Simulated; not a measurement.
# VBr3 monolayer in a perpendicular field, part 2 of 2

Aim: how the VBr3 monolayer screens a field along its normal, and what the field does to its bands. A positive field points along +c.

Plane-wave DFT, PBE-D3(BJ), built-in PAW.

So far. Step 2 (Relaxation): The lattice constant a goes from 6.757 to 6.346 Å.

## Step 3: Single point, field 0

A sawtooth potential applies the field, turning back in the middle of the vacuum. With the dipole correction the typed value is the field outside the slab. The induced dipole is small, so the SCF threshold is tight.

The cell differs from the one that the last finished run ended in (c 37.181 → 20.927 Å).

Contents of input.yaml:

```yaml
crystal:
  lattice:
    - [6.3457219931, 0.0, 0.0]
    - [-3.1728609966, 5.4955564514, 0.0]
    - [0.0, 0.0, 20.9272387915]
  atoms:
    - { symbol: Br, position: [0.6490676281, 0.0, 0.4300615141], spin: -0.03 }
    - { symbol: Br, position: [0.0, 0.6490676281, 0.4300615141], spin: -0.03 }
    - { symbol: Br, position: [0.3509323719, 0.3509323719, 0.4300615141], spin: -0.03 }
    - { symbol: V, position: [0.3333333333, 0.6666666667, 0.5], spin: 1.81 }
    - { symbol: V, position: [0.6666666667, 0.3333333333, 0.5], spin: 1.81 }
    - { symbol: Br, position: [0.3509323719, 0.0, 0.5699384859], spin: -0.03 }
    - { symbol: Br, position: [0.0, 0.3509323719, 0.5699384859], spin: -0.03 }
    - { symbol: Br, position: [0.6490676281, 0.6490676281, 0.5699384859], spin: -0.03 }
magnetization:
  spin_polarized: true
kpoints:
  mp_grid: { grid: [12, 12, 1] }
  band_path:
    path: [[0, 0, 0], [0.5, 0, 0], [0.33333333, 0.33333333, 0], [0, 0, 0]]
    npoints: 16
hamiltonian:
  xc: pbe
  dispersion: d3bj
scf:
  occupations: { method: fermi_dirac, width: 0.02585 }
  convergence: { dr2_threshold: 1.0e-10 }
efield:
  axis: 3
  dipole_correction: true
  ramp_position: 0.97
  ramp_width: 0.06
  amplitude: 0
output:
  dos: { projected: true, e_range: [-6, 5] }
  write_potential: true
  write_density: true
  volumetric_format: npy
  elf: true
```

Started as:

```bash
dft run input.yaml --threads 4 --pin off --max-ram 12288MiB --backend cpu --events-out ev --progress --plain --runs-dir out
```

Numbers of over 12 decimals in the logs are rounded to 6 here.

The program printed:

```text
[...]
Crystal: 8 atoms, lattice volume = 729.801 Å³
Basis set: ecut = 420 eV, 14265 PW (Γ)
Bands: 44, of which v1, the nominal top of the filled ones, is band 34 counted from 1 (33 counted from 0)
Symmetry: 6 space group operations
k-points: 19 of 144 (time reversal used)
[...]
Starting moments: Σ|m| = 3.8 μB on 8 of 8 sites
[...]
SCF iter   1: F=—  HF=-22530.568761 eV  |F-HF|=—  |Δ(HF+E_count)|=         —  Δρ=9.02e-3 (↑9.02e-3 ↓7.96e-3)  dr2=1.14e0  dr2_m=2.66e-1  M=4.000 μB ∫|m|=4.374 μB  β_m=1.00  ethr=1.68e-3  p=0.000 e·Å  D=2.58e-15 V/Å  ΔV_dip=-0.00 eV  dr2_dipole=4.96e-11  V_vac-E_F(+/−)=5.23/5.23 eV  ⟨swp⟩=1.7  Hψ=10924  notcnv=0
[...]
efield: sawtooth ramp at fractional position 0.9700 (set: `efield.ramp_position`, or a place that a band, a saddle search or an elastic batch's reference lends), width 0.0600; the density the first Hamiltonian is built on has a dipole p = 0.000 e·Å; the dipole correction subtracts the counter field D = 2.58e-15 V/Å, which shifts the + side's vacuum level by -0.00 eV against the − side's; the planar-averaged density in the ramp window peaks in size at 8.6e-7 e/Å³
[...]
SCF iter   2: F=—  HF=-22531.692321 eV  |F-HF|=—  |Δ(HF+E_count)|=    1.12e0  Δρ=3.80e-3 (↑3.80e-3 ↓3.64e-3)  dr2=2.88e-1  dr2_m=3.48e-3  M=4.000 μB ∫|m|=4.492 μB  β_m=0.39  ethr=1.68e-3  p=-0.000 e·Å  D=-6.36e-7 V/Å  ΔV_dip=0.00 eV  dr2_dipole=3.51e-13  V_vac-E_F(+/−)=5.21/5.21 eV  ⟨swp⟩=2.7  Hψ=3041  notcnv=0  defer=3
density mixer auto → msr1: a metal under ldos (density of states about μ 0.80 of a free-electron gas's, 66 screened modes)
SCF iter   3: F=—  HF=-22532.494966 eV  |F-HF|=—  |Δ(HF+E_count)|=   8.03e-1  Δρ=2.33e-3 (↑2.31e-3 ↓2.33e-3)  dr2=6.02e-2  dr2_m=1.61e-2  M=4.000 μB ∫|m|=4.555 μB  β_m=0.64  ethr=4.24e-4  p=-0.000 e·Å  D=-4.32e-7 V/Å  ΔV_dip=0.00 eV  dr2_dipole=1.30e-11  V_vac-E_F(+/−)=5.29/5.29 eV  ⟨swp⟩=3.5  Hψ=3117  notcnv=0  defer=32
[...]
SCF iter  13: F=-22532.707841 eV  HF=-22532.707841 eV  |F-HF|=2.55e-11  |Δ(HF+E_count)|=  1.09e-11  Δρ=2.68e-8 (↑2.68e-8 ↓8.53e-9)  dr2=4.91e-12  dr2_m=1.07e-12  M=4.000 μB ∫|m|=4.565 μB  ethr=1.00e-12  p=-0.000 e·Å  D=-5.41e-9 V/Å  ΔV_dip=0.00 eV  dr2_dipole=1.17e-15  V_vac-E_F(+/−)=5.55/5.55 eV  ⟨swp⟩=11.9  Hψ=5548  notcnv=0
SCF 1 converged in 13 iterations: F = -22532.707841 eV  dr2 = 4.91e-12
[...]
NSCF: frozen V_eff on 49 k-points
efield: sawtooth ramp at fractional position 0.9700 (kept from the solve that this one continues, or follows in the run), width 0.0600; the density the first Hamiltonian is built on has a dipole p = -0.000 e·Å; the dipole correction subtracts the counter field D = -5.41e-9 V/Å, which shifts the + side's vacuum level by +0.00 eV against the − side's; the planar-averaged density in the ramp window peaks in size at 6.9e-7 e/Å³
SCF converged after 13 iterations
Magnetization: 4.0000 μB (36.0000 up, 32.0000 down)
Absolute magnetization: 4.5638 μB (∫|ρ↑−ρ↓|, with the PAW one-centre terms)
[...]
Per-site moments (μB) at R_I (Å): [(-0.034180, 1.042954), (-0.034180, 1.042954), (-0.034180, 1.042954), (1.809248, 1.042954), (1.809248, 1.042954), (-0.034180, 1.042954), (-0.034180, 1.042954), (-0.034180, 1.042954)]
Free energy (F): -22532.707841 eV
[...]
Internal energy: -22532.684620 eV  (E = F + TS)
E sigma→0 (E₀):  -22532.696230 eV
Entropy (-TS):   -0.023221 eV (-2.903 meV/atom)
Fermi energy:    -2.443394 eV
Dipole field:    D = 0.000000 V/Å  (p = 0.000000 e·Å, saw-weighted, corrected)
Work function:   Φ+ = 5.5520 eV   Φ− = 5.5520 eV
Levels:          The Fermi level and band energies are counted from a zero that moves with the ramp; work functions are not
[...]
--- Band table (eV; the first three rows and the last of 38) ---
  k-point 0 ↑: bands = [... 30 lower, -3.7866, -3.7866, -2.8038, -2.7140, -2.7140, -2.6170, -2.4156, -2.4156, ... 6 higher]
  k-point 1 ↑: bands = [... 30 lower, -3.9153, -3.8224, -2.8172, -2.6913, -2.6817, -2.5903, -2.4229, -2.4136, ... 6 higher]
  k-point 2 ↑: bands = [... 30 lower, -4.2127, -3.9032, -2.8362, -2.6646, -2.6459, -2.5121, -2.4379, -2.4049, ... 6 higher]
  k-point 18 ↓: bands = [... 30 lower, -4.1785, -4.1785, -1.0174, -1.0174, -0.8180, -0.6017, -0.3796, -0.3796, ... 6 higher]
```

Run time: 69 s. Hardware: 4 threads of Arm Neoverse V2, shared host; peak memory 2 GiB.

This step gave:

```yaml
energy_at_zero_smearing: -22532.6962 eV
site_moments: -0.03418, -0.03418, -0.03418, 1.809, 1.809, -0.03418, -0.03418, -0.03418 μB
work_function_upper_face: 5.552 eV
dipole_along_the_normal: 7.53e-8 e·Å
```

Running mean over a fixed 2.8 Å (it still follows the layers) of the planar mean; the ramp of the sawtooth is left out. Table of electron's electrostatic potential energy less the Fermi level by z:

```tsv
z (Å)	electron's electrostatic potential energy less the Fermi level (eV)
3.0	5.55
3.5	5.55
4.0	5.55
4.5	5.55
5.0	5.55
5.5	5.55
6.0	5.52
6.5	5.40
7.0	4.78
7.5	2.67
8.0	-0.00407
8.5	-1.80
9.0	-3.22
9.5	-4.44
10.0	-4.75
10.5	-4.62
11.0	-4.77
11.5	-4.30
12.0	-3.01
12.5	-1.59
13.0	0.360
13.5	3.06
14.0	4.94
14.5	5.43
15.0	5.53
15.5	5.55
16.0	5.55
16.5	5.55
17.0	5.55
17.5	5.55
18.0	5.55
```

The density of states has structure finer than the step of the table below, so its rows give means over 0.25 eV, whole bins alone (the curve runs from -6 to 1.99 eV). Peaks (eV: height): total -4.290: 23.6, -3.490: 21.3, -3.160: 22.4, -2.990: 29.4, -1.780: 50.8, 1.830: 25.9, 1.880: 26.4; up -4.400: 18.7, -3.490: 20.7, -3.160: 18.6, -1.780: 22.2, 0.090: 19.6, 1.800: 17.8, 1.880: 18.9; down -4.180: 12.5, -4.130: 10.6, -3.630: 10.8, -2.990: 26.1, -1.780: 28.6, 1.440: 15.6, 1.830: 13.3.

Density of states against energy, zero at the Fermi level; means over each step; values in states/eV a cell:

```tsv
energy (eV)	total	up	down
-5.50	0	0	0
-5.25	3.24	3.24	0
-5.00	4.25	1.02	3.23
-4.75	4.78	3.87	0.909
-4.50	7.02	3.15	3.87
-4.25	15.4	7.87	7.51
-4.00	8.80	4.47	4.34
-3.75	9.62	5.01	4.61
-3.50	9.81	6.82	2.99
-3.25	11.4	5.06	6.34
-3.00	9.60	4.01	5.59
-2.75	10.6	5.23	5.38
-2.50	9.38	4.05	5.33
-2.25	11.0	6.03	5.02
-2.00	10.6	5.57	5.01
-1.75	13.7	6.65	7.00
-1.50	5.67	2.48	3.19
-1.25	0.172	0.0750	0.0966
-1.00	0	0	0
-0.75	0	0	0
-0.50	3.16	3.16	0
-0.25	9.43	9.43	0
0.00	11.0	11.0	0
0.25	0.837	0.837	0
0.50	0	0	0
0.75	0	0	0
1.00	0	0	0
1.25	0.139	0	0.139
1.50	7.89	0	7.89
1.75	15.4	8.31	7.06
```

Projected DOS per atom over height of the atomic layer and energy from the Fermi level. Layers: Br3 V2 Br3 from below.

Values in states/eV, 22 rows by 3 columns, each cell a mean:
```
0.73 6.92 0.73
0.07 2.34 0.07
0.00 0.00 0.00
0.00 0.00 0.00
0.00 0.04 0.00
0.32 3.66 0.32
0.18 2.92 0.18
0.00 0.04 0.00
0.00 0.00 0.00
0.65 0.09 0.65
1.89 0.32 1.89
1.70 0.35 1.70
1.57 0.43 1.57
1.33 0.64 1.33
1.30 1.02 1.30
1.32 1.03 1.32
1.49 0.70 1.49
1.72 0.59 1.72
0.72 0.38 0.72
0.65 0.44 0.65
0.01 0.00 0.01
0.00 0.00 0.00
```
Columns: height of the atomic layer (Å) from 9 to 11.9; rows upwards: energy from the Fermi level (eV) from -5.96 to 1.96.

Projected DOS per atom, spin up over height of the atomic layer and energy from the Fermi level. Layers: Br3 V2 Br3 from below.

Ten even steps from '_' (0.00 states/eV) to '@' (3.66 states/eV), each cell a mean:
```
..@@..
______
______
______
______
__@@__
__##__
______
______
______
::__::
::__::
..__..
..__..
......
......
......
::..::
..__..
______
______
______
```
Columns: height of the atomic layer (Å) from 9 to 11.9; rows upwards: energy from the Fermi level (eV) from -5.96 to 1.96.

Projected DOS per atom, spin down over height of the atomic layer and energy from the Fermi level. Layers: Br3 V2 Br3 from below.

Values in states/eV, 22 rows by 3 columns, each cell a mean:
```
0.11 3.42 0.11
0.07 2.34 0.07
0.00 0.00 0.00
0.00 0.00 0.00
0.00 0.00 0.00
0.00 0.00 0.00
0.00 0.00 0.00
0.00 0.00 0.00
0.00 0.00 0.00
0.37 0.03 0.37
1.02 0.10 1.02
0.85 0.12 0.85
0.86 0.17 0.86
0.76 0.32 0.76
0.68 0.52 0.68
0.68 0.33 0.68
0.83 0.28 0.83
0.72 0.16 0.72
0.34 0.15 0.34
0.29 0.17 0.29
0.00 0.00 0.00
0.00 0.00 0.00
```
Columns: height of the atomic layer (Å) from 9 to 11.9; rows upwards: energy from the Fermi level (eV) from -5.96 to 1.96.

Deep bands are left out, so band numbers here count from the lowest band kept and differ from the log's. The electronic bands at the labelled points (eV, zero at the Fermi level; # counts the bands kept):

```tsv
point	up #21	up #22	up #23	up #24	down #17	down #18	down #19	down #20
Γ	-0.27	-0.17	0.03	0.03	-1.34	-1.34	1.65	1.65
halfway	-0.17	-0.02	0.02	0.06	-1.77	-1.50	1.52	1.59
M	-0.19	0.00	0.10	0.12	-1.80	-1.50	1.37	1.45
halfway	-0.21	-0.06	0.11	0.12	-1.76	-1.61	1.41	1.43
K	-0.26	-0.14	0.12	0.12	-1.74	-1.74	1.43	1.43
halfway	-0.12	-0.05	0.04	0.08	-1.79	-1.59	1.53	1.54
Γ	-0.27	-0.17	0.03	0.03	-1.34	-1.34	1.65	1.65
```

Spin density in the ca plane at fractional y = 0.333, with atoms of Br and V within 0.2 Å of it.

Ten even steps from '0' (0.0 e/Å³) to '9' (2.0 e/Å³), each cell a mean:
```
00000000000000000000000000000000000000000000
00000000000000000000000000000000000000000000
00000000000000000000000000000000000000000000
00000000000000000000000120000000000000000000
00000000000000000000001364100000000000000000
00000000000000000000001597300000000000000000
00000000000000000000000154100000000000000000
00000000000000000000000011000000000000000000
00000000000000000000000000000000000000000000
00000000000000000000000000000000000000000000
00000000000000000000000000000000000000000000
00000000000000000000000000000000000000000000
00000000000000000000000000000000000000000000
00000000000000000000000000000000000000000000
00000000000000000000000000000000000000000000
00000000000000000000000000000000000000000000
00000000000000000000000000000000000000000000
```
Columns run along c (16.0 Å, from fractional 0.08 to 0.85 of the cell), rows up along a (6.3 Å). Atoms in or near the plane, at fractional coordinates: Br at (0.43, 0.35), V at (0.50, 0.67), Br at (0.57, 0.00).

Valence density in the ca plane at fractional y = 0.333, with atoms of Br and V within 0.2 Å of it. It is the smooth field of the valence electrons, not physical close to the nuclei.

Ten steps, logarithmic in the rise over the least value, from '0' (0 e/Å³) to '9' (14 e/Å³), each cell a mean:
```
00000000000000000000000012443443100000000000
00000000000000000000000112344442100000000000
00000000000000000000111122333321000000000000
00000000000000000000112465322110000000000000
00000000000000000000114798521100000000000000
00000000000000000000114899621000000000000000
00000000000000000000113788521000000000000000
00000000000000000011222354211000000000000000
00000000000000000123443221111000000000000000
00000000000000000234444311000000000000000000
00000000000000001244334310000000000000000000
00000000000000000244344310000000000000000000
00000000000000000134444210000000000000000000
00000000000000000123332111112210000000000000
00000000000000000001111111234331000000000000
00000000000000000000000012344442100000000000
00000000000000000000000012443343100000000000
```
Columns run along c (16.0 Å, from fractional 0.08 to 0.85 of the cell), rows up along a (6.3 Å). Atoms in or near the plane, at fractional coordinates: Br at (0.43, 0.35), V at (0.50, 0.67), Br at (0.57, 0.00).

ELF in the ca plane at fractional y = 0.333, with atoms of Br and V within 0.2 Å of it. It is the smooth field of the valence electrons, not physical close to the nuclei.

Ten even steps from '0' (0.00) to '9' (0.89), each cell a mean:
```
00000000000000000000000027950289863100000000
00000000000000000000010025997899752000000000
00000000000000000000111112589987521000000000
00000000000000000000111454235543100000000000
00000000000000000000113787511110000000000000
00000000000000000000014888621000000000000000
00000000000000000011212688511000000000000000
00000000000000001346662244211100000000000000
00000000000000024789998411111000000000000000
00000000000000146998569841000000000000000000
00000000000000247994018851000000000000000000
00000000000000247995028851000000000000000000
00000000000000136899789841012110000000000000
00000000000000013689998511367654200000000000
00000000000000001245664114799998531000000000
00000000000000000001110026985699852000000000
00000000000000000000000037940189863100000000
```
Columns run along c (16.0 Å, from fractional 0.08 to 0.85 of the cell), rows up along a (6.3 Å). Atoms in or near the plane, at fractional coordinates: Br at (0.43, 0.35), V at (0.50, 0.67), Br at (0.57, 0.00).

The work function of the upper face is 5.55 eV.

## Step 4: Atoms held, field 0.1 V/Å

Edit input.yaml of step 3 so:

```diff
@@ -32,5 +32,4 @@
   ramp_width: 0.06
-  amplitude: 0
+  amplitude: 0.1
 output:
-  dos: { projected: true, e_range: [-6, 5] }
   write_potential: true
@@ -38,2 +37 @@
   volumetric_format: npy
-  elf: true
```

The program printed:

```text
[...]
Crystal: 8 atoms, lattice volume = 729.801 Å³
Basis set: ecut = 420 eV, 14265 PW (Γ)
Bands: 44, of which v1, the nominal top of the filled ones, is band 34 counted from 1 (33 counted from 0)
Symmetry: 6 space group operations
k-points: 19 of 144 (time reversal used)
[...]
Starting moments: Σ|m| = 3.8 μB on 8 of 8 sites
[...]
k-point 1 ↑: bands = [... 30 lower, -3.9155, -3.8227, -2.8175, -2.6916, -2.6820, -2.5906, -2.4232, -2.4138, ... 6 higher]
  k-point 2 ↑: bands = [... 30 lower, -4.2122, -3.9034, -2.8365, -2.6650, -2.6461, -2.5124, -2.4382, -2.4051, ... 6 higher]
  k-point 18 ↓: bands = [... 30 lower, -4.1785, -4.1785, -1.0177, -1.0177, -0.8183, -0.6020, -0.3799, -0.3799, ... 6 higher]
[key lines of the parts left out:]
SCF converged after 13 iterations
Magnetization: 4.0000 μB (36.0000 up, 32.0000 down)
Free energy (F): -22532.712397 eV
Fermi energy:    -2.443673 eV
Dipole field:    D = 0.022594 V/Å  (p = 0.091123 e·Å, saw-weighted, corrected)
```

It took 67 s on 4 threads; peak memory 2 GiB; 4.4 min of CPU time.

The dipole is 0.0911 e·Å.

## Step 5: Atoms held, field -0.1 V/Å

Edit input.yaml of step 4 so:

```diff
@@ -32,3 +32,3 @@
   ramp_width: 0.06
-  amplitude: 0.1
+  amplitude: -0.1
 output:
```

The program printed:

```text
[...]
Crystal: 8 atoms, lattice volume = 729.801 Å³
Basis set: ecut = 420 eV, 14265 PW (Γ)
Bands: 44, of which v1, the nominal top of the filled ones, is band 34 counted from 1 (33 counted from 0)
Symmetry: 6 space group operations
k-points: 19 of 144 (time reversal used)
[...]
Starting moments: Σ|m| = 3.8 μB on 8 of 8 sites
[...]
k-point 1 ↑: bands = [... 30 lower, -3.9155, -3.8227, -2.8175, -2.6916, -2.6820, -2.5906, -2.4232, -2.4138, ... 6 higher]
  k-point 2 ↑: bands = [... 30 lower, -4.2122, -3.9034, -2.8365, -2.6650, -2.6461, -2.5124, -2.4382, -2.4051, ... 6 higher]
  k-point 18 ↓: bands = [... 30 lower, -4.1785, -4.1785, -1.0177, -1.0177, -0.8183, -0.6020, -0.3799, -0.3799, ... 6 higher]
[key lines of the parts left out:]
SCF converged after 13 iterations
Magnetization: 4.0000 μB (36.0000 up, 32.0000 down)
Free energy (F): -22532.712397 eV
Fermi energy:    -2.443672 eV
Dipole field:    D = -0.022594 V/Å  (p = -0.091123 e·Å, saw-weighted, corrected)
```

It took 67 s on 4 threads; peak memory 2 GiB; 4.3 min of CPU time.

The dipole is -0.0911 e·Å.

## Step 6: Response, atoms held

This step: plane-wave DFT, PBE-D3(BJ), built-in PAW; response to a field along the normal, atoms held.

The dipoles give the slope, and the difference of two potentials shows where the field is screened.

This step gave:

```
equivalent conductor thickness p/(ε₀AE) : 4.728 Å
distance between the outer atoms        : 2.927 Å
```

Dipole of the cell against applied field:

```tsv
applied field (V/Å)	dipole of the cell (e·Å)
-0.1000	-0.0911
0.0000	0
0.1000	0.0911
```

The total moment stays at 4 μB for applied field from -0.1 to 0.1 V/Å.

Local field over the applied field, running mean. From the potentials at -0.1 and 0.1 V/Å; running mean over 2.5 Å. Table of local field over applied field by z:

z (Å), local field over applied field and a bar:
```
     4.07      1.000 ##############################
     4.36      0.999 ##############################
     4.80      0.999 ##############################
     5.09      0.997 ##############################
     5.52      0.992 ##############################
     5.81      0.984 #############################
     6.10      0.969 #############################
     6.54      0.926 ############################
     6.83      0.874 ##########################
     7.12      0.801 #######################
     7.56      0.663 ###################
     7.85      0.561 ################
     8.28      0.405 ##########
     8.57      0.307 #######
     8.87      0.226 #####
     9.30      0.145 ##
     9.59      0.117 #
     9.88      0.100 
    10.32      0.085 
    10.61      0.085 
    11.04      0.100 
    11.34      0.117 #
    11.63      0.145 ##
    12.06      0.226 #####
    12.35      0.307 #######
    12.64      0.405 ##########
    13.08      0.561 ################
    13.37      0.663 ###################
    13.81      0.801 #######################
    14.10      0.874 ##########################
    14.39      0.926 ############################
    14.82      0.969 #############################
    15.11      0.984 #############################
    15.40      0.992 ##############################
    15.84      0.997 ##############################
    16.13      0.999 ##############################
    16.57      0.999 ##############################
    16.86      1.000 ##############################
```

Electrons, planar mean, per unit field. Induced electron density against z:

```tsv
z (Å)	induced electron density (e/Å³ per V/Å)
4.07	9.2e-7
4.51	2.7e-6
4.94	8.2e-6
5.38	2.4e-5
5.81	6.9e-5
6.25	1.9e-4
6.69	4.8e-4
7.12	0.00116
7.56	0.00244
7.99	0.00362
8.43	0.00252
8.87	0.00122
9.30	6.3e-4
9.74	-8.9e-4
10.17	-8.1e-4
10.75	8.1e-4
11.19	8.9e-4
11.63	-6.3e-4
12.06	-0.00122
12.50	-0.00252
12.93	-0.00362
13.37	-0.00244
13.81	-0.00116
14.24	-4.8e-4
14.68	-1.9e-4
15.11	-6.9e-5
15.55	-2.4e-5
15.99	-8.2e-6
16.42	-2.7e-6
16.86	-9.2e-7
```

By hand: between -0.1 and 0.1 V/Å the dipole changes by 0.1822 e·Å, a slope of 0.9112 e·Å²/V. A perfect conductor of thickness t has p = ε₀AEt, so t = 180.95 × 0.9112 / 34.873 = 4.73 Å (e/ε₀ = 180.95 V·Å, A in Å²).

The induced dipole is that of a conductor 4.73 Å thick.

## Step 7: Outcome

| Property | Result |
| --- | --- |
| gap without field | none |
| work function, upper face | 5.55 eV |
| equivalent conductor thickness, atoms held | 4.73 Å |

**Reading.** The induced dipole equals that of a perfect conductor 4.73 Å thick, while the outer atoms lie 2.93 Å apart. There is no gap over 0.03 eV, with or without the field. For an open d or f shell that can be the fault of a semilocal functional without a Hubbard term. The magnetic order is the one reached from the typed start; other orders were not compared. Spin-orbit coupling is left out.

[Logs are printed without paths, hosts, clocks, repeated set-up lines and the standing remarks that a program may print on its own settings, such as how far it seeks lower states.]

[Hosts, paths, dates, database ids (printed as entryN), source tags and the programs' standing remarks are cut or masked in the printed files.]

[Maps of the electrostatic potential energy from the program leave out the sawtooth potential of an applied field or a dipole correction, so their vacuum need not be flat; planar profiles and work functions include it.]

[The density of states shown here was stored with 400 of the rows of the run's finer table, so its peaks can read low, often by over a quarter, or be missed, and its means over a window can be off by a tenth or more.]
